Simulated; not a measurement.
## 2H-WSSe bilayer, 2H (AA'): gap against applied field, fitted and tested on a withheld row

System: 2H-WSSe bilayer, 2H (AA'), 2 Se, 2 W and 2 S in the cell. Cell as run: a = 3.218, b = 3.218, c = 27.501 Å, angles 90.0, 90.0, 120.0°, 6 atoms. From the study “2H-WSSe bilayer (2H stacking) in a perpendicular field”.

Method: plane-wave DFT, PBE-D3(BJ), built-in PAW; response to a field along the normal, atoms held. The program's warnings: xc potential rough in thin density. Semilocal functionals give gaps that are too small, and excitons are not included. Spin-orbit coupling is left out, which matters for the bands of elements this heavy.

The smaller of the gaps on the path and on the k-mesh, counted as 0 under 0.03 eV.

Computed values, one withheld:

```
applied field (V/Å)  gap (eV)
               -0.4    1.2105
               -0.3    1.1724
               -0.2    1.1253
               -0.1    1.0706
              -0.05    1.0407
                  0    1.0094
               0.05    0.9768
                0.1    0.9430
                0.2    0.8723
                0.3    0.7984
                0.4         ?
```

**Question.** Fit the rows given and predict the gap at applied field = 0.4 V/Å.

**Law.** A field shifts band edges to first order where they sit on different layers and to second order through mixing, so the gap is fitted as a parabola in the field. In symbols, E_g = c0 + c1 F + c2 F², with gap in eV.

**Fit.** Least squares on 10 rows gives c0 = 1.01004, c1 = -0.624116 and c2 = -0.293652.

```
applied field (V/Å)  computed      fit  computed − fit
               -0.4    1.2105  1.21270        -0.00220
               -0.3    1.1724  1.17085         0.00155
               -0.2    1.1253  1.12312         0.00218
               -0.1    1.0706  1.06952         0.00108
              -0.05    1.0407  1.04051         0.00019
                  0    1.0094  1.01004        -0.00064
               0.05    0.9768  0.97810        -0.00130
                0.1    0.9430  0.94469        -0.00169
                0.2    0.8723  0.87347        -0.00117
                0.3    0.7984  0.79638         0.00202
```

The linear term is -0.624 eV per V/Å and the quadratic one -0.294 eV per (V/Å)².

**Prediction.** At applied field = 0.4 V/Å the law predicts 0.71341 eV. The computed value is 0.7218 eV, 0.00839 above the prediction (1.2 % of it). The row lies beyond the fitted rows, so this is an extrapolation. The miss is 5.5 times the rms residual of the fit, 0.00154.

So the prediction fails: the law follows the fitted rows but not this one.

Measured cost of this study's runs, whether or not they are used above (PBE-D3(BJ), WSeS, 6 atoms, k-mesh 18×18×1, cutoff 420 eV), all on 4 threads of Intel Xeon at 2.50GHz (Skylake/Cascade Lake), shared host:

| run | runs | wall time |
| --- | --- | --- |
| SCF, bands and DOS | 1 | 47 s |
| SCF and bands | 10 | 48 to 51 s each |

[Logs are printed without paths, hosts, clocks, repeated set-up lines and the standing remarks that a program may print on its own settings, such as how far it seeks lower states.]

[Hosts, paths, dates, database ids (printed as entryN), source tags and the programs' standing remarks are cut or masked in the printed files.]

[Maps of the electrostatic potential energy from the program leave out the sawtooth potential of an applied field or a dipole correction, so their vacuum need not be flat; planar profiles and work functions include it.]
